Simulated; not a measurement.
# Tunnelling conductance between two Au(111) faces a few ångströms apart, from the rectangular-barrier formula

## Problem

When two gold contacts approach each other, as in a closing relay or a break junction, current flows before the metals touch. A designer wants the conductance per area of such a gap, and the rate at which it dies away as the faces separate. Take two flat Au(111) faces in vacuum. The gap g is measured between the outermost planes of atoms and is either 4 or 5.5 Å. The bias is small.

| quantity | symbol | value | unit | origin |
| --- | --- | --- | --- | --- |
| work function of Au(111), from a free slab | φ | 5.164 | eV | computed [1] |
| spacing of the atomic layers | d | 2.355 | Å | computed [2] |
| smaller gap, between the outermost atomic planes | g_1 | 4.000 | Å | computed [2] |
| larger gap | g_2 | 5.500 | Å | computed [2] |
| computed conductance per area at the smaller gap | G_1 | 2.117×10¹⁴ | S/m² | computed [2] |
| dipole of a cell of a Au(111) slab per unit field | α | 0.6840 | e Å²/V | computed [3] |
| area of that cell | A_s | 7.208 | Å² | computed [3] |
| distance between that slab's outer atomic planes | t | 14.13 | Å | computed [3] |

[1] Computed: unnamed code, plane-wave DFT, PBE, built-in PAW.

[2] Computed: unnamed code, plane-wave DFT, PBE, PAW files; density and current solved under bias between two reservoirs (Landauer), atoms at typed places.

[3] Computed: unnamed code, plane-wave DFT, PBE, built-in PAW; screening of a field by a metal slab.

Constants: ħ^2/2m_0 = 3.81 eV Å²; G_0 = 7.7481×10⁻⁵ S; ε_0 = 8.8542×10⁻¹² F/m; e = 1.6022×10⁻¹⁹ C.

G₁ and all later G with an index other than zero are conductances per area. The gaps, the layer spacing d and the slab thickness t follow from where the atoms were placed. They are inputs to the calculations named beside them, not results.

**(a)** Derive the conductance per area of a rectangular barrier of height φ and width s from Landauer's formula.

**(b)** Evaluate it at the larger gap, with the barrier starting at the jellium edges, half a layer spacing outside the last atoms.

**(c)** Find the image plane from the response of a gold slab to a field, and let the barrier start there instead. How much does the conductance change?

**(d)** By what factor does the conductance fall between the two gaps, and does a fuller calculation bear this out?

## From Landauer's formula to the barrier formula

At small bias and low temperature only electrons at the Fermi level count. Each wave vector k parallel to the faces is a separate channel:

G/A = (2e²/h) ∫ d²k/(2π)² T(E_F, k)

In the barrier an electron with k = 0 decays with the constant κ = √(2m₀φ)/ħ. Parallel motion takes energy ħ²k²/2m₀ away from the motion across the gap, so the decay constant becomes √(κ² + k²). The first approximation is to set the factor that describes the matching of waves at the two faces to one:

T ≈ exp(−2s√(κ² + k²))

The second approximation holds for 2κs ≫ 1, when only small k contribute and √(κ² + k²) ≈ κ + k²/2κ. The integral is then Gaussian:

G/A = (2e²/h) exp(−2κs) (1/2π) ∫₀^∞ k exp(−sk²/κ) dk

The remaining integral equals κ/2s, so that, with G₀ = 2e²/h,

G/A = G₀ κ/(4πs) exp(−2κs)

This is the low-bias limit of Simmons's formula up to a numerical factor.

The expansion can be checked, because the substitution u = √(κ² + k²), k dk = u du, solves the integral without it:

(1/2π) ∫_κ^∞ u exp(−2su) du = κ/(4πs) exp(−2κs) [1 + 1/(2κs)]

The expansion therefore loses only the term 1/(2κs) in the bracket.

## Barrier between the jellium edges

The decay constant follows from the work function:

κ = √(φ/(ħ²/2m₀)) = √(5.164 eV / 3.81 eV Å²) = 1.164 Å⁻¹

Each jellium edge lies d/2 outside its atoms, which leaves a width of

s_J = g₂ − d = 5.500 − 2.355 = 3.145 Å

The two factors of the formula are

G₀κ/(4πs_J) = 7.7481×10⁻⁵ S × 1.164 Å⁻¹ / 39.52 Å = 2.282×10⁻⁶ S/Å²

exp(−2κs_J) = exp(−7.322) = 6.611×10⁻⁴

With 10²⁰ Å² to the square metre,

G_J = 2.282×10⁻⁶ × 10²⁰ × 6.611×10⁻⁴ = 1.51×10¹¹ S/m²

## Barrier between the image planes

A field E normal to a metal slab draws a charge ε₀E per area to each surface. Two such sheets a distance ℓ apart give a cell of area A_s the dipole ε₀EA_sℓ. The dipole per unit field is thus α = ε₀A_sℓ, and ℓ follows from the computed α. In suitable units the vacuum permittivity is

ε₀ = 8.8542×10⁻¹² / 1.6022×10⁻¹⁹ × 10⁻¹⁰ = 0.005526 e/(V Å)

and hence

ℓ = α/(ε₀A_s) = 0.6840 / (0.005526 × 7.208) = 17.17 Å

The sheets lie farther apart than the slab's outer atomic planes. Half of the excess is the distance of the image plane from the top atoms:

z₀ = (ℓ − t)/2 = (17.17 − 14.13)/2 = 1.52 Å

The barrier becomes narrower:

s_I = g₂ − 2z₀ = 5.500 − 2 × 1.52 = 2.46 Å

G₀κ/(4πs_I) = 7.7481×10⁻⁵ S × 1.164 Å⁻¹ / 30.91 Å = 2.917×10⁻⁶ S/Å²

exp(−2κs_I) = exp(−5.727) = 0.003257

G_I = 2.917×10⁻⁶ × 10²⁰ × 0.003257 = 9.50×10¹¹ S/m²

As a resistance times area this is

RA = 1/G_I = 10¹² / (9.50×10¹¹) = 1.05 Ω µm²

Moving each edge outward by about a third of an ångström has raised the conductance 6.3 times.

## Fall with the gap

In the ratio of two conductances the position of the edges drops out of the exponent, since both widths shift alike. It stays in the prefactor, where the jellium widths are used. At the smaller gap that width is 4.000 − 2.355 = 1.645 Å. With G₁ and G₂ here standing for the model's own conductances at the two gaps, not the computed ones,

G₁/G₂ = (s₂/s₁) exp(2κ(g₂ − g₁))

G₁/G₂ = (3.145/1.645) × exp(2 × 1.164 × 1.500) = 1.912 × exp(3.492) = 62.8

Image planes would leave a barrier less than 1 Å wide at the smaller gap, where 2κs is only about 2 and the expansion is poor.

| step | symbol | value | unit |
| --- | --- | --- | --- |
| decay constant | κ | 1.164 | 1/Å |
| barrier width at the larger gap, from the jellium edges | s_J | 3.145 | Å |
| conductance per area at the larger gap, jellium edges | G_J | 1.51×10¹¹ | S/m² |
| vacuum permittivity in e/(V Å) | ε~_0 | 0.005526 | e/(V Å) |
| distance between the slab's two sheets of screening charge | ℓ | 17.17 | Å |
| image plane outside the top atoms | z_0 | 1.52 | Å |
| barrier width at the larger gap, from the image planes | s_I | 2.46 | Å |
| conductance per area, image planes | G_I | 9.50×10¹¹ | S/m² |
| resistance times area, image planes | RA | 1.05 | Ω µm² |
| fall of the conductance from the smaller to the larger gap, jellium widths in the prefactor | G_1/G_2 | 62.8 | – |

## Against the self-consistent junction

The reference is a computed one. Density and current are solved between two gold reservoirs with the PBE functional, and the transmission is summed over the surface zone. Its fall is the ratio of its own conductances at the two gaps. The atoms stay where they were placed and do not respond to the approach of the other face.

Two further limits belong to the reference. The program warns, for the junctions and the slabs alike, that the exchange-correlation potential is rough where the density is thin. The gap is such a region, and the effect on the conductance is not tested here. The density also rests on a single k mesh, with no denser one compared. In the sum for the current under bias, keeping only every other point of the surface zone changes the result by far less than the misses below.

| quantity | by hand | reference | unit | hand value less reference |
| --- | --- | --- | --- | --- |
| conductance per area at the larger gap, jellium edges; reference: transmission of the self-consistent junction summed over the surface zone | 1.51×10¹¹ | 1.21×10¹³ (a) | S/m² | −1.19×10¹³ (factor 0.012) |
| the same, image planes | 9.50×10¹¹ | 1.21×10¹³ (a) | S/m² | −1.11×10¹³ (factor 0.079) |
| fall between the two gaps | 62.8 | 17.5 (a) | – | +45.3 (+259 %) |

(a) Full calculation, as in [2].

The estimates lie below the reference by factors of about 80 and 13, and the model's fall is 3.6 times that of the reference. The image planes come closer because they make the barrier narrower; this does not show that the barrier begins there.

A slightly misplaced Fermi level cannot account for such a miss. The transmission of the wider junction varies smoothly with energy:

For weighing the reference: computed transmission of a cell without bias, mean over the surface zone, wider junction (computed: unnamed code, plane-wave DFT, PBE, PAW files; density and current solved under bias between two reservoirs (Landauer), atoms at typed places):

| E − E_F (eV) | T |
| --- | --- |
| −0.216 | 0.00950 |
| −0.108 | 0.0103 |
| 0 | 0.0113 |
| 0.108 | 0.0123 |
| 0.216 | 0.0130 |

A shift of 0.2 eV changes it by some 15 %.

The matching factor set to one is a more serious candidate. For a sharp step between free-electron metals it reaches four, which would still leave the image-plane estimate about three times too low. A factor that is the same at both gaps also cancels from the fall. The term lost in the expansion would add about a sixth to G_I, but it is larger for the narrower barrier and would make the fall steeper still. Gold's band structure also works the wrong way: its Fermi surface has narrow necks along [111], so the bulk metal has no states at k = 0, where the model transmits best.

Of the model's ingredients, the exponent is left, with the width and the height of the barrier. A narrower barrier would raise the conductance, but if the edges shift alike at both gaps it does not slow the fall. A lower barrier does both. Because κ goes as √φ, a barrier 1 eV lower has a κ about a tenth smaller. This raises G_I by a factor of roughly 1.6 and, if the lowering is the same at both gaps, reduces the fall by roughly 30 %. Both changes go towards the reference. A lowering of a few electronvolts, together with a matching factor above one, could account for the size of the miss. This is argued, not shown: the potential in the gap, which would decide it, is not examined here.

## What the miss says about gold

The likely reading is that at 5.5 Å the two gold faces are not yet separated by a vacuum barrier of the full work function. Where the tails of their electron densities overlap, the potential between them can stay below the vacuum level. A lowering that faded quickly between 4 and 5.5 Å would by itself steepen the fall, so on this reading much of it survives at the larger gap. The classical image force could not be its source in the reference, since a semilocal functional has no image tail.

Measured against a PBE junction with fixed atoms, the rectangular barrier with the free-surface work function gives a conductance too low by a factor of about 13 or 80, depending on the edges, and a fall 3.6 times too large.

This verdict does not carry over directly to a relay or a break junction. There the faces attract each other and their atoms can move into the gap, which then closes faster than the contacts are brought together. The conductance changes more steeply with the movement of the contacts than it would with fixed atoms, so a measurement need not show the slow fall computed here.

If a lowered barrier is the cause, the exponent should become a better guide at wider gaps, where the potential in the middle comes near the vacuum level. The two gaps treated here do not test that. Even then the absolute conductance depends on where the edges are placed.

Measured cost of this study's runs, whether or not they are used above (PBE, Au, cutoff 420 eV), on shared hosts:

| run | atoms | k-mesh | hardware | runs | wall time |
| --- | --- | --- | --- | --- | --- |
| SCF | 7 | 24×24×1 | 4 threads of Intel Xeon Platinum 8488C (Sapphire Rapids) | 8 | 25 to 39 s each |
| SCF and current under bias | 22 | 8×8×1 | 4 threads of Arm Neoverse V1 | 2 | 6.1 to 6.7 min each |
| SCF | 7 | 16×16×1 | 4 threads of Arm Neoverse N1 | 1 | 48 s |
| relaxation of atoms | 7 | 16×16×1 | 4 threads of Arm Neoverse N1 | 1 | 2 min |
